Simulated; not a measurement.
# Lattice dynamics of SnTe2 monolayer (2H)

Wanted: phonon frequencies of SnTe2 monolayer (2H) and what follows from them.

Main program and level: unnamed code; DFT PBEsol, scalar-relativistic, plane waves, PAW; PAW set soft_1.

## 1. The structure

The cell holds 3 atoms: 1 Sn and 2 Te. Its edges and angles: a = 4.030 Å, b = 4.030 Å, c = 20.000 Å, α = 90.0°, β = 90.0°, γ = 120.0°. Vacuum lies along c.

## 2. Coarse relaxation

The start is far from rest, so a relaxation with loose tolerances brings it close first.

The program solves this slab on a cell height of its own, 31.0 Å, in place of the one typed.

input.yaml reads:

```yaml
crystal:
  lattice:
    - [4.03, 0.0, 0.0]
    - [-2.015, 3.49008, 0.0]
    - [0.0, 0.0, 20.0]
  atoms:
    - { symbol: Sn, position: [0.333333, 0.666667, 0.5] }
    - { symbol: Te, position: [0.666667, 0.333333, 0.59] }
    - { symbol: Te, position: [0.666667, 0.333333, 0.41] }
  periodic: [true, true, false]
kpoints:
  mp_grid: { grid: [6, 6, 1] }
hamiltonian:
  xc: pbesol
  pseudopotentials: { kind: paw, paw: { folder: soft_1 }, xc_functional: pbe }
scf:
  occupations: { method: gaussian, width: 0.1 }
output:
  forces: true
  stress: true
  eigenvalues: true
relax:
  adjacent_minimum: "off"
  f_tol: 0.05
  max_steps: 80
  cell: { stress_2d_tol: 0.02 }
```

Command:

```
$ dft run input.yaml --threads 4 --pin off --max-ram 16384MiB --backend cpu --events-out ev --progress --plain --runs-dir out
```

Numbers of over 12 decimals in the logs are rounded to 6 here.

What it wrote:

```text
[...]
F+E_penalty+E_count = -19752.72965779 eV   max|allowed force component| = 1.850e-3 eV/Å   (the final SCF, on the basis selected at the relaxed cell)
  cell:  # Å, volume = 359.8784 Å³
    - [3.661270, 0, 0.0]
    - [-1.830635, 3.170752, 0.0]
    - [0.0, 0.0, 31.0]
  atoms:
    - { symbol: Sn, position: [0.333333, 0.666667, 0.322581] }
    - { symbol: Te, position: [0.666667, 0.333333, 0.393354] }
    - { symbol: Te, position: [0.666667, 0.333333, 0.251808] }
[key lines of the parts left out:]
SCF converged after 8 iterations
Free energy (F): -19752.729658 eV
Fermi energy:    -4.799480 eV
P = ½ c Tr σ = -0.0191 N/m
```

Wall time 33 s (4 threads of Arm Neoverse V1, shared host); peak memory 0.72 GiB; 2.1 min of CPU time.

The steps of the relaxation:

```tsv
step	energy less that of the first step (eV)	largest force component (eV/Å)	volume (Å³)
1	0.0000	1.0014	436.02
2	-0.1036	0.2905	427.92
3	-0.1474	0.0117	415.61
4	-0.2060	0.4240	389.40
5	-0.2970	0.5763	349.47
6	-0.3006	0.2433	343.22
7	-0.3420	0.0386	351.34
8	-0.3344	0.0987	371.22
9	-0.3506	0.0627	360.08
10	-0.3509	0.0470	360.01
11	-0.3512	0.0016	359.88
12*	-0.3493	0.0019	359.88
```

Relaxation steps marked * repeat the geometry before them on a plane-wave basis chosen anew for their cell, so energy and pressure can jump there. Relaxation step 8 was tried and not accepted.

Forces are held to the 12 operations that the run works with; a distortion that breaks them can't arise in this run.

```tsv
cell as run	before	after	change
a (Å)	4.030	3.661	-9.1 %
b (Å)	4.030	3.661	-9.1 %
```

The atoms that moved most (Å, along periodic axes as changes of fractional coordinates times the final cell, across vacuum about the mean position):

```tsv
atom	dx	dy	dz	length
Te3	0.000	0.000	-0.394	0.394
Te2	0.000	0.000	0.394	0.394
```

Final coordinates:

```xyz
3
Lattice="3.6613 0.0000 0.0000 -1.8306 3.1708 0.0000 0.0000 0.0000 31.0000" Properties=species:S:1:pos:R:3
Sn    0.0000    2.1138   10.0000
Te    1.8306    1.0569   12.1940
Te    1.8306    1.0569    7.8060
```

Numbers from this step:

```yaml
gap_on_the_k_mesh: 0 eV
area_per_atom: 3.87 Å²
```

The relaxation ends with a largest force component of 0.0019 eV/Å.

## 3. Bringing the structure to rest

Harmonic phonons are second derivatives at a point where the forces vanish, and they are wanted at zero stress, so atoms and cell are relaxed first.

The program solves this slab on a cell height of its own, 32.6 Å, in place of the one typed.

input.yaml reads:

```yaml
crystal:
  lattice:
    - [3.6612695989, 0.0, 0.0]
    - [-1.8306347994, 3.1707524827, 0.0]
    - [0.0, 0.0, 31.0]
  atoms:
    - { symbol: Sn, position: [0.3333333333, 0.6666666667, 0.3225806452] }
    - { symbol: Te, position: [0.6666666667, 0.3333333333, 0.3933536485] }
    - { symbol: Te, position: [0.6666666667, 0.3333333333, 0.2518076419] }
  periodic: [true, true, false]
kpoints:
  mp_grid: { grid: [15, 15, 1] }
hamiltonian:
  xc: pbesol
  pseudopotentials: { kind: paw, paw: { folder: soft_1 }, xc_functional: pbe }
scf:
  occupations: { method: gaussian, width: 0.1 }
output:
  forces: true
  stress: true
  eigenvalues: true
  write_density: true
  write_potential: true
  elf: true
  volumetric_format: npy
relax:
  adjacent_minimum: "off"
  f_tol: 0.005
  max_steps: 80
  cell: { stress_2d_tol: 0.02 }
```

What it wrote:

```text
[...]
Crystal: 3 atoms, lattice volume = 378.172 Å³
Basis set: ecut = 420 eV, 7321 PW (Γ), exchange–correlation on 50×50×450 points (8 copies of the dense FFT grid, shifted against one another)
Bands: 28, of which v1, the nominal top of the filled ones, is band 23 counted from 1 (22 counted from 0)
Symmetry: 12 space group operations
[...]
k-points: 27 of 225 (time reversal used)
[...]
SCF iter   9: F=-19752.654690 eV  HF=-19752.654690 eV  |F-HF|=1.02e-9  |Δ(HF+E_count)|=   7.85e-9  Δρ=1.37e-7  dr2=6.19e-11  ethr=1.49e-12  ⟨swp⟩=9.8  Hψ=5301  notcnv=0
SCF 1 converged in 9 iterations: F = -19752.654690 eV  dr2 = 6.19e-11
[...]
relax step   1: F+E_penalty+E_count = -19752.65468958 eV  Δ(F+E_penalty+E_count) = +0.000e0 eV  max|allowed force component| = 1.632e-1 eV/Å  Δτ_max = 0.0000 Å  P = +0.459 N/m  Ω = 378.172 Å³  fix = [c, alpha, beta]  reactions: c +0.000 N/m  (9 SCF iters, dr2 threshold 1.00e-7 eV, accepted)
Crystal: 3 atoms, lattice volume = 383.943 Å³
Basis set: ecut = 420 eV, 7549 PW (Γ), exchange–correlation on 50×50×450 points (8 copies of the dense FFT grid, shifted against one another)
[...]
SCF iter   5: F=-19752.669931 eV  HF=-19752.669931 eV  |F-HF|=5.42e-7  |Δ(HF+E_count)|=   1.14e-6  Δρ=6.58e-6  dr2=1.65e-7  ethr=6.52e-10  ⟨swp⟩=20.1  Hψ=9322  notcnv=0
SCF 2 converged in 5 iterations: F = -19752.669931 eV  dr2 = 1.65e-7
relax step   2: F+E_penalty+E_count = -19752.66993128 eV  Δ(F+E_penalty+E_count) = -1.524e-2 eV  max|allowed force component| = 9.403e-2 eV/Å  Δτ_max = 0.0706 Å  P = +0.675 N/m  Ω = 383.943 Å³  energy of the carried Pulay correction = -2.194e-4 eV  fix = [c, alpha, beta]  reactions: c +0.000 N/m  (5 SCF iters, dr2 threshold 3.00e-7 eV, accepted)
Crystal: 3 atoms, lattice volume = 387.678 Å³
Basis set: ecut = 420 eV, 7609 PW (Γ), exchange–correlation on 50×50×450 points (8 copies of the dense FFT grid, shifted against one another)
[...]
SCF iter   5: F=-19752.673628 eV  HF=-19752.673628 eV  |F-HF|=9.33e-9  |Δ(HF+E_count)|=   2.26e-7  Δρ=9.94e-7  dr2=3.24e-9  ethr=1.85e-10  ⟨swp⟩=11.5  Hψ=6177  notcnv=0
SCF 3 converged in 5 iterations: F = -19752.673628 eV  dr2 = 3.24e-9
relax step   3: F+E_penalty+E_count = -19752.67362788 eV  Δ(F+E_penalty+E_count) = -3.697e-3 eV  max|allowed force component| = 5.314e-3 eV/Å  Δτ_max = 0.0082 Å  P = +0.177 N/m  Ω = 387.678 Å³  energy of the carried Pulay correction = -3.585e-4 eV  fix = [c, alpha, beta]  reactions: c +0.000 N/m  (5 SCF iters, dr2 threshold 3.00e-7 eV, accepted)
[...]
relax step   4: F+E_penalty+E_count = -19752.67385604 eV  Δ(F+E_penalty+E_count) = -2.282e-4 eV  max|allowed force component| = 6.043e-3 eV/Å  Δτ_max = 0.0043 Å  P = -0.005 N/m  Ω = 389.915 Å³  energy of the carried Pulay correction = -4.408e-4 eV  fix = [c, alpha, beta]  reactions: c -0.000 N/m  (5 SCF iters, dr2 threshold 3.76e-8 eV, accepted)
[...]
relax step   5: F+E_penalty+E_count = -19752.67387393 eV  Δ(F+E_penalty+E_count) = -1.789e-5 eV  max|allowed force component| = 1.297e-3 eV/Å  Δτ_max = 0.0017 Å  P = -0.003 N/m  Ω = 389.701 Å³  energy of the carried Pulay correction = -4.329e-4 eV  fix = [c, alpha, beta]  reactions: c -0.000 N/m  (5 SCF iters, dr2 threshold 2.28e-9 eV, accepted)
[...]
SCF iter   6: F=-19752.674307 eV  HF=-19752.674307 eV  |F-HF|=1.33e-9  |Δ(HF+E_count)|=   1.72e-8  Δρ=1.42e-8  dr2=1.20e-12  ethr=1.00e-12  ⟨swp⟩=15.7  Hψ=5459  notcnv=0
SCF 6 converged in 6 iterations: F = -19752.674307 eV  dr2 = 1.20e-12
relax step   6: F+E_penalty+E_count = -19752.67430737 eV  Δ(F+E_penalty+E_count) = -4.334e-4 eV  max|allowed force component| = 1.342e-3 eV/Å  Δτ_max = 0.0000 Å  P = -0.004 N/m  Ω = 389.701 Å³  fix = [c, alpha, beta]  reactions: c -0.000 N/m  stress off target by 4.43e-3 N/m on what of the cell is left free  SCF on the basis re-selected at this cell (its energy is not comparable with the rows above)  (6 SCF iters)
basis re-selected at this cell: Δ(F+E_penalty+E_count) = -4.334e-4 eV, ΔP = -0.001 N/m vs the last step (what re-selecting the basis moved, of the pressure what is left beyond the Pulay correction that the steps carried, after the strain that the cell walked since its last selection, with what the two solves' SCF thresholds leave and, on support functions, any second-order correction that the steps lacked; it is no m [...]
SCF converged after 6 iterations
Free energy (F): -19752.674307 eV
[...]
Internal energy: -19752.664927 eV  (E = F + TS)
E sigma→0 (E₀):  -19752.669617 eV
Entropy (-TS):   -0.009380 eV (-3.127 meV/atom)
Fermi energy:    -4.952309 eV
[...]
--- Forces (eV/Å), atoms counted from 1 ---
  atom   1  Sn     0.00000000    -0.00000000     0.00000000
  atom   2  Te    -0.00000000     0.00000000    -0.00134188
  atom   3  Te     0.00000000     0.00000000     0.00134188
  max |Σ_I F_I| component: 6.94e-17 eV/Å
--- 2D stress c σ (N/m, compression-positive) ---
       -0.004434       0.000000       0.000000
        0.000000      -0.004434       0.000000
        0.000000       0.000000       0.000000
  P = ½ c Tr σ = -0.0044 N/m
--- Band table (eV; the first three rows and the last of 27) ---
  k-point 0: bands = [... 19 lower, -4.3247, -4.1538, -4.1538, -3.6561, -3.6561, -0.8882 (-0.8886°), -0.5623, -0.5623, ... 1 higher]
  k-point 1: bands = [... 19 lower, -4.9488, -4.2878, -4.0957, -3.9030, -3.7341, -0.9300 (-0.9300°), -0.7321 (-0.7328°), -0.4873, ... 1 higher]
  k-point 2: bands = [... 19 lower, -5.9504, -5.0425, -4.6189, -3.9404, -3.8030, -1.6260 (-1.6260°), -0.4684 (-0.4693°), -0.3675, ... 1 higher]
  k-point 26: bands = [... 19 lower, -8.8028, -8.0831, -7.7348, -5.6423, -5.5835, -4.1787, -1.1991, -0.5976, ... 1 higher]
  ° read free of the cell's end (the report's vacuum.weakly_bound_levels)
--- Relaxed structure (5 steps of the walk, 5 accepted, 1 SCFs on fresh bases) ---
[...]
cell:  # Å, volume = 389.7008 Å³
    - [3.716656, -2.9304196372831774e-11, 0.0]
    - [-1.858328, 3.218719, 0.0]
    - [0.0, 0.0, 32.5758524092]
  atoms:
    - { symbol: Sn, position: [0.333333, 0.666667, 0.306976] }
    - { symbol: Te, position: [0.666667, 0.333333, 0.372330] }
    - { symbol: Te, position: [0.666667, 0.333333, 0.241622] }
```

It took 63 s on 4 threads; peak memory 0.8 GiB.

Step by step:

```tsv
step	energy less that of the first step (eV)	largest force component (eV/Å)	volume (Å³)
1	0.0000	0.1632	378.17
2	-0.0152	0.0940	383.94
3	-0.0189	0.0053	387.68
4	-0.0192	0.0060	389.92
5	-0.0192	0.0013	389.70
6*	-0.0196	0.0013	389.70
```

Relaxation steps marked * repeat the geometry before them on a plane-wave basis chosen anew for their cell, so energy and pressure can jump there.

Forces are held to the 12 operations that the run works with; a distortion that breaks them can't arise in this run.

```tsv
cell as run	before	after	change
a (Å)	3.661	3.717	+1.5 %
b (Å)	3.661	3.717	+1.5 %
```

The atoms that moved most (Å, along periodic axes as changes of fractional coordinates times the final cell, across vacuum about the mean position):

```tsv
atom	dx	dy	dz	length
Te3	0.000	0.000	0.065	0.065
Te2	0.000	0.000	-0.065	0.065
```

The relaxed structure:

```xyz
3
Lattice="3.7167 0.0000 0.0000 -1.8583 3.2187 0.0000 0.0000 0.0000 32.5759" Properties=species:S:1:pos:R:3
Sn    0.0000    2.1458   10.0000
Te    1.8583    1.0729   12.1290
Te    1.8583    1.0729    7.8710
```

This step gave:

```
area per atom : 3.988 Å²
```

ELF in the ac plane at fractional y = 0.333, with atoms of Te within 0.2 Å of it. It is the smooth field of the valence electrons, not physical close to the nuclei.

Ten even steps from '0' (0.00) to '9' (0.63), each cell a mean:
```
00000000000000
00000000000000
00000000000000
00000000000000
00000000000000
00000000000000
00000000000000
00000000000000
00000000000000
00000000000000
00000000000000
00000000000000
00000000000000
10001356777654
85237998655799
75346886544678
55555544333344
75346787555678
95247997444689
21001467888765
00000000000000
00000000000000
00000000000000
00000000000000
```
Columns run along a (3.7 Å), rows up along c (32.6 Å). Atoms in or near the plane, at fractional coordinates: Te at (0.67, 0.37), Te at (0.67, 0.24).

Electrostatic potential energy in the ac plane at fractional y = 0.333, with atoms of Te within 0.2 Å of it. With pseudopotentials it is smooth inside the atoms' cores, unlike the true potential.

Ten even steps from '_' (-22 eV) to '@' (0 eV), each cell a mean:
```
@@@@@@@@@@@@@@@@@@@@@@@@@@@@
@@@@@@@@@@@@@@@@@@@@@@@@@@@@
@@@@@@@@@@@@@@@@@@@@@@@@@@@@
@@@@@@@@@@@@@@@@@@@@@@@@@@@@
@@@@@@@@@@@@@@@@@@@@@@@@@@@@
@@@@@@@@@@@@@@@@@@@@@@@@@@@@
@@@@@@@@@@@@@@@@@@@@@@@@@@@@
@@@@@@@@@@@@@@@@@@@@@@@@@@@@
@@@@@@@@@@@@@@@@@@@@@@@@@@@@
@@@@@@@@@@@@@@@@@@@@@@@@@@@@
@@@@@@@@@@@@@@@@@@@@@@@@@@@@
@@@@@@@@@@@@@@@@@@@@@@@@@@@@
@@@@@@@@@@@@@@@@@@@@@@@@@@@@
@@@@@@@@@@@@@@@@@@@@@@@@@@@@
%%@@@@@@%%**::..::----....++
##%%%%%%##**::..::----..::==
**++====++##%%%%%%%%%%%%%%##
##%%%%%%##**==::::--::::--++
##%%@@@@%%**..__::==--____==
@@@@@@@@@@@@@@@@@@@@@@@@@@@@
@@@@@@@@@@@@@@@@@@@@@@@@@@@@
@@@@@@@@@@@@@@@@@@@@@@@@@@@@
@@@@@@@@@@@@@@@@@@@@@@@@@@@@
@@@@@@@@@@@@@@@@@@@@@@@@@@@@
```
Columns run along a (3.7 Å; values clipped at the 3rd and 97th percentile), rows up along c (32.6 Å). Atoms in or near the plane, at fractional coordinates: Te at (0.67, 0.37), Te at (0.67, 0.24).

Valence density in the ac plane at fractional y = 0.333, with atoms of Te within 0.2 Å of it. It is the smooth field of the valence electrons, not physical close to the nuclei.

Values in units of 1e0 e/Å³, 24 rows by 14 columns, each cell a mean:
```
0.0 0.0 0.0 0.0 0.0 0.0 0.0 0.0 0.0 0.0 0.0 0.0 0.0 0.0
0.0 0.0 0.0 0.0 0.0 0.0 0.0 0.0 0.0 0.0 0.0 0.0 0.0 0.0
0.0 0.0 0.0 0.0 0.0 0.0 0.0 0.0 0.0 0.0 0.0 0.0 0.0 0.0
0.0 0.0 0.0 0.0 0.0 0.0 0.0 0.0 0.0 0.0 0.0 0.0 0.0 0.0
0.0 0.0 0.0 0.0 0.0 0.0 0.0 0.0 0.0 0.0 0.0 0.0 0.0 0.0
0.0 0.0 0.0 0.0 0.0 0.0 0.0 0.0 0.0 0.0 0.0 0.0 0.0 0.0
0.0 0.0 0.0 0.0 0.0 0.0 0.0 0.0 0.0 0.0 0.0 0.0 0.0 0.0
0.0 0.0 0.0 0.0 0.0 0.0 0.0 0.0 0.0 0.0 0.0 0.0 0.0 0.0
0.0 0.0 0.0 0.0 0.0 0.0 0.0 0.0 0.0 0.0 0.0 0.0 0.0 0.0
0.0 0.0 0.0 0.0 0.0 0.0 0.0 0.0 0.0 0.0 0.0 0.0 0.0 0.0
0.0 0.0 0.0 0.0 0.0 0.0 0.0 0.0 0.0 0.0 0.0 0.0 0.0 0.0
0.0 0.0 0.0 0.0 0.0 0.0 0.0 0.0 0.0 0.0 0.0 0.0 0.0 0.0
0.0 0.0 0.0 0.0 0.0 0.0 0.0 0.0 0.0 0.0 0.0 0.0 0.0 0.0
0.0 0.0 0.0 0.0 0.0 0.0 0.0 0.0 0.0 0.0 0.0 0.0 0.0 0.0
0.2 0.1 0.1 0.1 0.1 0.3 0.6 1.5 3.9 5.7 4.9 2.3 0.8 0.3
0.2 0.2 0.1 0.1 0.2 0.3 0.6 1.5 3.7 5.4 4.6 2.2 0.8 0.4
0.2 0.3 0.3 0.3 0.2 0.2 0.2 0.1 0.1 0.1 0.1 0.1 0.1 0.2
0.2 0.2 0.1 0.1 0.2 0.3 0.5 1.0 2.4 3.5 3.0 1.5 0.6 0.3
0.2 0.1 0.1 0.1 0.2 0.3 0.7 2.0 5.2 7.6 6.5 3.0 1.0 0.4
0.0 0.0 0.0 0.0 0.0 0.0 0.0 0.1 0.1 0.1 0.1 0.1 0.0 0.0
0.0 0.0 0.0 0.0 0.0 0.0 0.0 0.0 0.0 0.0 0.0 0.0 0.0 0.0
0.0 0.0 0.0 0.0 0.0 0.0 0.0 0.0 0.0 0.0 0.0 0.0 0.0 0.0
0.0 0.0 0.0 0.0 0.0 0.0 0.0 0.0 0.0 0.0 0.0 0.0 0.0 0.0
0.0 0.0 0.0 0.0 0.0 0.0 0.0 0.0 0.0 0.0 0.0 0.0 0.0 0.0
```
Columns run along a (3.7 Å), rows up along c (32.6 Å). Atoms in or near the plane, at fractional coordinates: Te at (0.67, 0.37), Te at (0.67, 0.24).

## 4. Tight relaxation

Phonons need a cell at rest on their own settings, so the relaxation is repeated with tight tolerances on forces and stress on the k mesh and occupations of the first response run.

input.yaml reads:

```yaml
crystal:
  lattice:
    - [3.7166564209, 0.0, 0.0]
    - [-1.8583282104, 3.2187188776, 0.0]
    - [0.0, 0.0, 32.5758524092]
  atoms:
    - { symbol: Sn, position: [0.3333333333, 0.6666666667, 0.3069758506] }
    - { symbol: Te, position: [0.6666666667, 0.3333333333, 0.3723299846] }
    - { symbol: Te, position: [0.6666666667, 0.3333333333, 0.2416217165] }
  periodic: [true, true, false]
kpoints:
  mp_grid: { grid: [18, 18, 1] }
hamiltonian:
  xc: pbesol
  pseudopotentials: { kind: paw, paw: { folder: soft_1 }, xc_functional: pbe }
scf:
  occupations: { method: methfessel_paxton, width: 0.2 }
output:
  forces: true
  stress: true
  eigenvalues: true
relax:
  adjacent_minimum: "off"
  f_tol: 0.001
  max_steps: 60
  cell: { stress_2d_tol: 0.002 }
```

What it wrote:

```text
[...]
Crystal: 3 atoms, lattice volume = 389.701 Å³
Basis set: ecut = 420 eV, 7657 PW (Γ), exchange–correlation on 50×50×450 points (8 copies of the dense FFT grid, shifted against one another)
Bands: 28, of which v1, the nominal top of the filled ones, is band 23 counted from 1 (22 counted from 0)
Symmetry: 12 space group operations
[...]
--- Relaxed structure (4 steps of the walk, 4 accepted, 1 SCFs on fresh bases) ---
[...]
cell:  # Å, volume = 388.4790 Å³
    - [3.710826, -2.8822343508740184e-11, 0.0]
    - [-1.855413, 3.213670, 0.0]
    - [0.0, 0.0, 32.5758524092]
  atoms:
    - { symbol: Sn, position: [0.333333, 0.666667, 0.306976] }
    - { symbol: Te, position: [0.666667, 0.333333, 0.372463] }
    - { symbol: Te, position: [0.666667, 0.333333, 0.241489] }
[key lines of the parts left out:]
SCF converged after 7 iterations
Free energy (F): -19752.672340 eV
Fermi energy:    -4.900852 eV
P = ½ c Tr σ = 0.0001 N/m
```

Elapsed: 62 s, on 4 threads; peak memory 0.89 GiB; 4 min of CPU time.

The steps of the relaxation:

```tsv
step	energy less that of the first step (eV)	largest force component (eV/Å)	volume (Å³)
1	0.0000	0.0086	389.70
2	-0.0001	0.0064	389.00
3	-0.0002	0.0018	388.57
4	-0.0002	0.0000	388.48
5*	-0.0001	0.0000	388.48
```

Relaxation steps marked * repeat the geometry before them on a plane-wave basis chosen anew for their cell, so energy and pressure can jump there.

The run keeps the 12 symmetry operations that it works with, so distortions that break them were not tested.

```tsv
cell as run	before	after	change
a (Å)	3.717	3.711	-0.2 %
b (Å)	3.717	3.711	-0.2 %
```

Final coordinates:

```cif
data_structure
_symmetry_space_group_name_H-M 'P 1'
_symmetry_Int_Tables_number 1
_cell_length_a 3.7108
_cell_length_b 3.7108
_cell_length_c 32.5759
_cell_angle_alpha 90.000
_cell_angle_beta 90.000
_cell_angle_gamma 120.000
_cell_volume 388.48
loop_
_atom_site_label
_atom_site_type_symbol
_atom_site_fract_x
_atom_site_fract_y
_atom_site_fract_z
_atom_site_occupancy
Sn1 Sn 0.33333 0.66667 0.30698 1
Te2 Te 0.66667 0.33333 0.37246 1
Te3 Te 0.66667 0.33333 0.24149 1
```

This step gave:

* area per atom: 3.975 Å²

The largest force component left is 0.0096 meV/Å, within the tolerances set.

(Part 1 of 2 ends here.)

[Logs are printed without paths, hosts, clocks, repeated set-up lines and the standing remarks that a program may print on its own settings, such as how far it seeks lower states.]

[Hosts, paths, dates, database ids (printed as entryN), source tags and the programs' standing remarks are cut or masked in the printed files.]
